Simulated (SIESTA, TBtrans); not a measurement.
# 13 atomic layers of ZnS(001), S-terminated, between Fe(100) leads (relaxed at zero bias, lead layers held): electron transport, part 2 of 4

Aim: how much does the transmission of 13 atomic layers of ZnS(001), S-terminated, between Fe(100) leads (relaxed at zero bias, lead layers held) hang on the level of theory, and what does each level cost? The current runs along the third cell vector; the first and last atoms are layers of the leads.

SIESTA 5.4.2 and TBtrans 5.4.2; PBE, numerical atomic orbitals (DZP), PseudoDojo norm-conserving files converted to PSML; other levels are named step by step (the session's first sound run).

So far. Step 2 (Relaxation with the leads held): The path lists 4 of the run's 5 geometries; the energy of the last one is missing from the table. From the first geometry to the last the energy changes by -0.128 eV. Step 3 (Bulk run of the lead): SIESTA lists orbital radii in bohr. The longest on the lead's atoms, 6.58 bohr, is 3.48 Å, so two such orbitals overlap up to 6.96 Å; the nearest atoms of layers two apart are 10.11 Å apart.

## (4) The junction at zero bias, case PBE, DZP, periodic

This step: PBE, numerical atomic orbitals (DZP), PseudoDojo norm-conserving files converted to PSML; periodic run of the junction (SIESTA 5.4.2).

System of this step: 13 atomic layers of ZnS(001), S-terminated, between Fe(100) leads as built, then relaxed. The cell holds 47 atoms: 34 Fe, 7 S and 6 Zn. Cell: a = 4.002 Å, b = 4.002 Å, c = 41.250 Å, α = 90.0°, β = 90.0°, γ = 90.0°. Regions: left electrode layer, 12 atoms (12 Fe); scattering region, 23 atoms (10 Fe, 7 S and 6 Zn); right electrode layer, 12 atoms (12 Fe). The structure's axis is c.

The junction runs as a periodic cell, and its Hamiltonian is saved for the transmission.

Contents of DEV.fdf:

```
SystemLabel DEV
NumberOfAtoms 47
NumberOfSpecies 3
%block ChemicalSpeciesLabel
  1 26 Fe
  2 16 S
  3 30 Zn
%endblock ChemicalSpeciesLabel
LatticeConstant 1.0 Ang
%block LatticeVectors
  4.002224 0.000000 0.000000
  0.000000 4.002224 0.000000
  0.000000 0.000000 41.250048
%endblock LatticeVectors
AtomicCoordinatesFormat Ang
%block AtomicCoordinatesAndAtomicSpecies
  0.000000 0.000000 0.707500 1
  2.001112 2.001112 0.707500 1
  2.001112 0.000000 2.122500 1
  0.000000 2.001112 2.122500 1
  0.000000 0.000000 3.537500 1
  2.001112 2.001112 3.537500 1
  2.001112 0.000000 4.952500 1
  0.000000 2.001112 4.952500 1
  0.000000 0.000000 6.367500 1
  2.001112 2.001112 6.367500 1
  2.001112 0.000000 7.782500 1
  0.000000 2.001112 7.782500 1
  0.000000 -0.000000 9.184347 1
  2.001112 2.001112 9.184659 1
  2.001112 0.000000 10.601529 1
  0.000000 2.001112 10.662586 1
  -0.000000 0.000000 11.969353 2
  2.001112 -0.000000 13.400583 3
  2.001112 2.001112 14.665884 2
  -0.000000 2.001112 15.981247 3
  0.000000 0.000000 17.285964 2
  2.001112 0.000000 18.606121 3
  2.001112 2.001112 19.918472 2
  -0.000000 2.001112 21.233911 3
  0.000000 0.000000 22.550927 2
  2.001112 -0.000000 23.857553 3
  2.001112 2.001112 25.170411 2
  0.000000 2.001112 26.437065 3
  0.000000 0.000000 27.866274 2
  2.001112 0.000000 29.169276 1
  0.000000 2.001112 29.233770 1
  0.000000 0.000000 30.654161 1
  2.001112 2.001112 30.653930 1
  2.001112 -0.000000 32.058117 1
  -0.000000 2.001112 32.061525 1
  0.000000 0.000000 33.467548 1
  2.001112 2.001112 33.467548 1
  2.001112 0.000000 34.882548 1
  0.000000 2.001112 34.882548 1
  0.000000 0.000000 36.297548 1
  2.001112 2.001112 36.297548 1
  2.001112 0.000000 37.712548 1
  0.000000 2.001112 37.712548 1
  0.000000 0.000000 39.127548 1
  2.001112 2.001112 39.127548 1
  2.001112 0.000000 40.542548 1
  0.000000 2.001112 40.542548 1
%endblock AtomicCoordinatesAndAtomicSpecies
%block DM.InitSpin
  1 2.50
  2 2.50
  3 2.50
  4 2.50
  5 2.50
  6 2.50
  7 2.50
  8 2.50
  9 2.50
  10 2.50
  11 2.50
  12 2.50
  13 2.50
  14 2.50
  15 2.50
  16 2.50
  30 2.50
  31 2.50
  32 2.50
  33 2.50
  34 2.50
  35 2.50
  36 2.50
  37 2.50
  38 2.50
  39 2.50
  40 2.50
  41 2.50
  42 2.50
  43 2.50
  44 2.50
  45 2.50
  46 2.50
  47 2.50
%endblock DM.InitSpin
XC.Functional GGA
XC.Authors PBE
PAO.BasisSize DZP
PAO.EnergyShift 0.01 Ry
PAO.SplitNorm 0.15
Mesh.Cutoff 300 Ry
ElectronicTemperature 300 K
Spin polarized
MaxSCFIterations 200
SCF.MustConverge true
SCF.DM.Tolerance 0.0001
SCF.H.Tolerance 0.001 eV
SCF.Mixer.Method Pulay
SCF.Mixer.Weight 0.05
SCF.Mixer.History 10
WriteMullikenPop 1
%block kgrid.MonkhorstPack
  6 0 0 0.0
  0 6 0 0.0
  0 0 2 0.0
%endblock kgrid.MonkhorstPack
%block TS.Elecs
  Left
  Right
%endblock TS.Elecs
%block TS.Elec.Left
  HS ELEC.TSHS
  DM-init bulk
  chemical-potential Left
  semi-inf-direction -A3
  electrode-position 1
  bulk true
  Eta 0.0001 eV
  Out-of-core true
  tbt.Out-of-core false
%endblock TS.Elec.Left
%block TS.Elec.Right
  HS ELEC.TSHS
  DM-init bulk
  chemical-potential Right
  semi-inf-direction +A3
  electrode-position end -1
  bulk true
  Eta 0.0001 eV
  Out-of-core true
  tbt.Out-of-core false
%endblock TS.Elec.Right
%block TS.ChemPots
  Left
  Right
%endblock TS.ChemPots
%block TS.ChemPot.Left
  mu V/2
  contour.eq
    begin
      C-Left
      T-Left
    end
%endblock TS.ChemPot.Left
%block TS.Contour.C-Left
  part circle
  from -150.0 eV + V/2 to -10 kT + V/2
  points 40
  method g-legendre
%endblock TS.Contour.C-Left
%block TS.Contour.T-Left
  part tail
  from prev to inf
  points 10
  method g-fermi
%endblock TS.Contour.T-Left
%block TS.ChemPot.Right
  mu -V/2
  contour.eq
    begin
      C-Right
      T-Right
    end
%endblock TS.ChemPot.Right
%block TS.Contour.C-Right
  part circle
  from -150.0 eV - V/2 to -10 kT - V/2
  points 40
  method g-legendre
%endblock TS.Contour.C-Right
%block TS.Contour.T-Right
  part tail
  from prev to inf
  points 10
  method g-fermi
%endblock TS.Contour.T-Right
TS.Elecs.Neglect.Principal true
TS.Contours.Eq.Pole 2.5 eV
%block TS.Contours.nEq
  neq
%endblock TS.Contours.nEq
%block TS.Contour.nEq.neq
  part line
  from -|V|/2 - 5 kT to |V|/2 + 5 kT
  delta 0.02 eV
  method mid-rule
%endblock TS.Contour.nEq.neq
Diag.ParallelOverK true
SaveElectrostaticPotential true
DM.UseSaveDM true
SolutionMethod diagon
TS.HS.Save true
```

Command:

```bash
> OMP_NUM_THREADS=1 mpirun -n 8 siesta DEV.fdf > periodic.scf0.out
```

The program printed:

```text
[set-up: chosen lines alone; mixer, timer, moment and ruler lines and repeats of a warning are left out throughout]
                           *  WELCOME TO SIESTA  *
reinit: Reading from file DEV.fdf
reinit: System Label: DEV
Semicore shell(s) with  8 electrons included in the valence for Fe
Semicore shell(s) with  8 electrons included in the valence for Zn
# WARNING: This information might be incomplete!
siesta: System type = bulk
initatomlists: Number of atoms, orbitals, and projectors:     47   851   846
redata: Spin configuration                          = collinear
redata: Mesh Cutoff                                 =   300.0000 Ry
redata: Max. number of SCF Iter                     =      200
Total number of electrons:   706.000000
siesta: k-grid: Number of k-points = 46
Attempting to read DM from file... Failed...
InitMesh: MESH = 48 x 48 x 432 = 995328
InitMesh: Mesh cutoff (required, used) =   300.000   303.124 Ry
[...]
iscf     Eharris(eV)        E_KS(eV)     FreeEng(eV)     dDmax    Ef(eV) dHmax(eV)
   scf:    1   -86889.078383  -130437.263413  -130437.448292  0.615291 -1.067887**********
   scf:    2  3428703.554634   945343.847379   945343.824153 56.427808  4.384618**********
   scf:    3  -381519.848895  -123427.510933  -123427.652087 55.106126  0.551246**********
   scf:    4  -112395.341880  -126345.483569  -126345.600985  0.770425 -0.244162**********
   scf:    5  -157704.688380  -147618.234275  -147618.358779  1.698918 -0.924092518.010180
   scf:    6  -152460.560251  -151352.622102  -151352.709453  1.330379 -1.221098200.867271
   scf:    7  -136187.987446  -147639.043305  -147639.139314  0.930843 -2.246682473.610541
   scf:    8  -153470.854193  -151521.814718  -151521.896452  0.391668 -2.255721167.297379
   scf:    9  -152216.077375  -152009.788153  -152009.875579  0.263879 -2.365321 66.426251
   scf:   10  -150173.760362  -151310.838797  -151310.910324  0.314232 -2.845507207.908708
   scf:   11  -150585.786976  -151903.844728  -151903.921383  0.422215 -3.522591 99.282364
   scf:   12  -151016.160955  -151510.197647  -151510.284719  0.126965 -3.474597175.419031
[... 43 further cycles ...]
   scf:   56  -152151.446851  -152151.446863  -152151.552459  0.000269 -3.307757  0.007877
   scf:   57  -152151.446797  -152151.446829  -152151.552479  0.000627 -3.307659  0.006944
   scf:   58  -152151.446677  -152151.446751  -152151.552493  0.000454 -3.307615  0.005302
   scf:   59  -152151.446728  -152151.446740  -152151.552493  0.000118 -3.307662  0.005425
   scf:   60  -152151.446722  -152151.446731  -152151.552496  0.000361 -3.307632  0.002815
   scf:   61  -152151.446717  -152151.446724  -152151.552498  0.000179 -3.307636  0.001204
   scf:   62  -152151.446722  -152151.446722  -152151.552498  0.000275 -3.307637  0.001513
   scf:   63  -152151.446735  -152151.446729  -152151.552499  0.000032 -3.307647  0.001122
   scf:   64  -152151.446723  -152151.446726  -152151.552499  0.000020 -3.307647  0.001238
   scf:   65  -152151.446727  -152151.446726  -152151.552499  0.000054 -3.307651  0.001266
   scf:   66  -152151.446733  -152151.446730  -152151.552499  0.000139 -3.307659  0.000984
   scf:   67  -152151.446726  -152151.446728  -152151.552500  0.000051 -3.307662  0.000888
SCF Convergence by DM+H criterion
max |DM_out - DM_in|         :     0.0000514686
max |H_out - H_in|      (eV) :     0.0008879085
SCF cycle converged after 67 iterations
[...]
siesta: E_KS(eV) =          -152151.4467
[...]
Max    0.296027    constrained
[...]
[... cut ...]
[...]
siesta: Final energy (eV):
siesta:  Band Struct. =  -24965.478166
siesta:       Kinetic =   69224.184604
siesta:       Hartree =  367026.413149
siesta:         Edftu =       0.000000
siesta:       Eso     =       0.000000
siesta:    Ext. field =       0.000000
siesta:         Exch. =  -19605.138518
siesta:         Corr. =   -1137.437063
siesta:     Bulk bias =       0.000000
siesta:   Exch.-corr. =  -20742.575581
siesta:  Ion-electron = -806990.498958
siesta:       Ion-ion =  239331.030059
siesta:       Ekinion =       0.000000
siesta: D3 dispersion =       0.000000
siesta:         Total = -152151.446728
siesta:         Fermi =      -3.307662
[...]
WARNING: BASIS_ENTHALPY and BASIS_HARRIS_ENTHALPY files are deprecated. They will be removed in future releases.
[...]
Job completed
Job completed
```

Elapsed: 51 min, on 8 MPI ranks of Arm Neoverse V1, shared host; peak memory 2.9 GiB.

Numbers from this step:

- free energy: -152151.5525 eV
- Fermi energy: -3.308 eV
- orbitals: 851

Mulliken moment by element, in μB:

| element | atoms | mean | spread (r.m.s.) | least | largest |
| --- | --- | --- | --- | --- | --- |
| Fe | 34 | 2.30 | 0.15 | 2.19 | 2.75 |
| S | 7 | 0.02 | 0.02 | 0.00 | 0.05 |
| Zn | 6 | 0.00 | 0.00 | 0.00 | 0.01 |

The atoms farthest from the mean of their element:

| atom | x, y, z (Å) | Mulliken moment (μB) |
| --- | --- | --- |
| Fe30 | 2.00, 0.00, 29.17 | 2.75 |
| Fe16 | 0.00, 2.00, 10.66 | 2.75 |
| Fe15 | 2.00, 0.00, 10.60 | 2.50 |
| Fe31 | 0.00, 2.00, 29.23 | 2.50 |
| Fe33 | 2.00, 2.00, 30.65 | 2.48 |
| Fe14 | 2.00, 2.00, 9.18 | 2.47 |
| Fe32 | 0.00, 0.00, 30.65 | 2.43 |
| Fe13 | 0.00, 0.00, 9.18 | 2.42 |

This run is periodic; the leads' self-energies come in only at the next step.

[end of part 2 of 4]

[Logs are printed without paths, hosts, clocks, repeated set-up lines and the standing remarks that a program may print on its own settings, such as how far it seeks lower states.]

[Hosts, paths, dates, database ids (printed as entryN), source tags and the programs' standing remarks are cut or masked in the printed files.]

[The hand estimate by Mott's formula is printed only where it lies within 25 % of the full integral.]
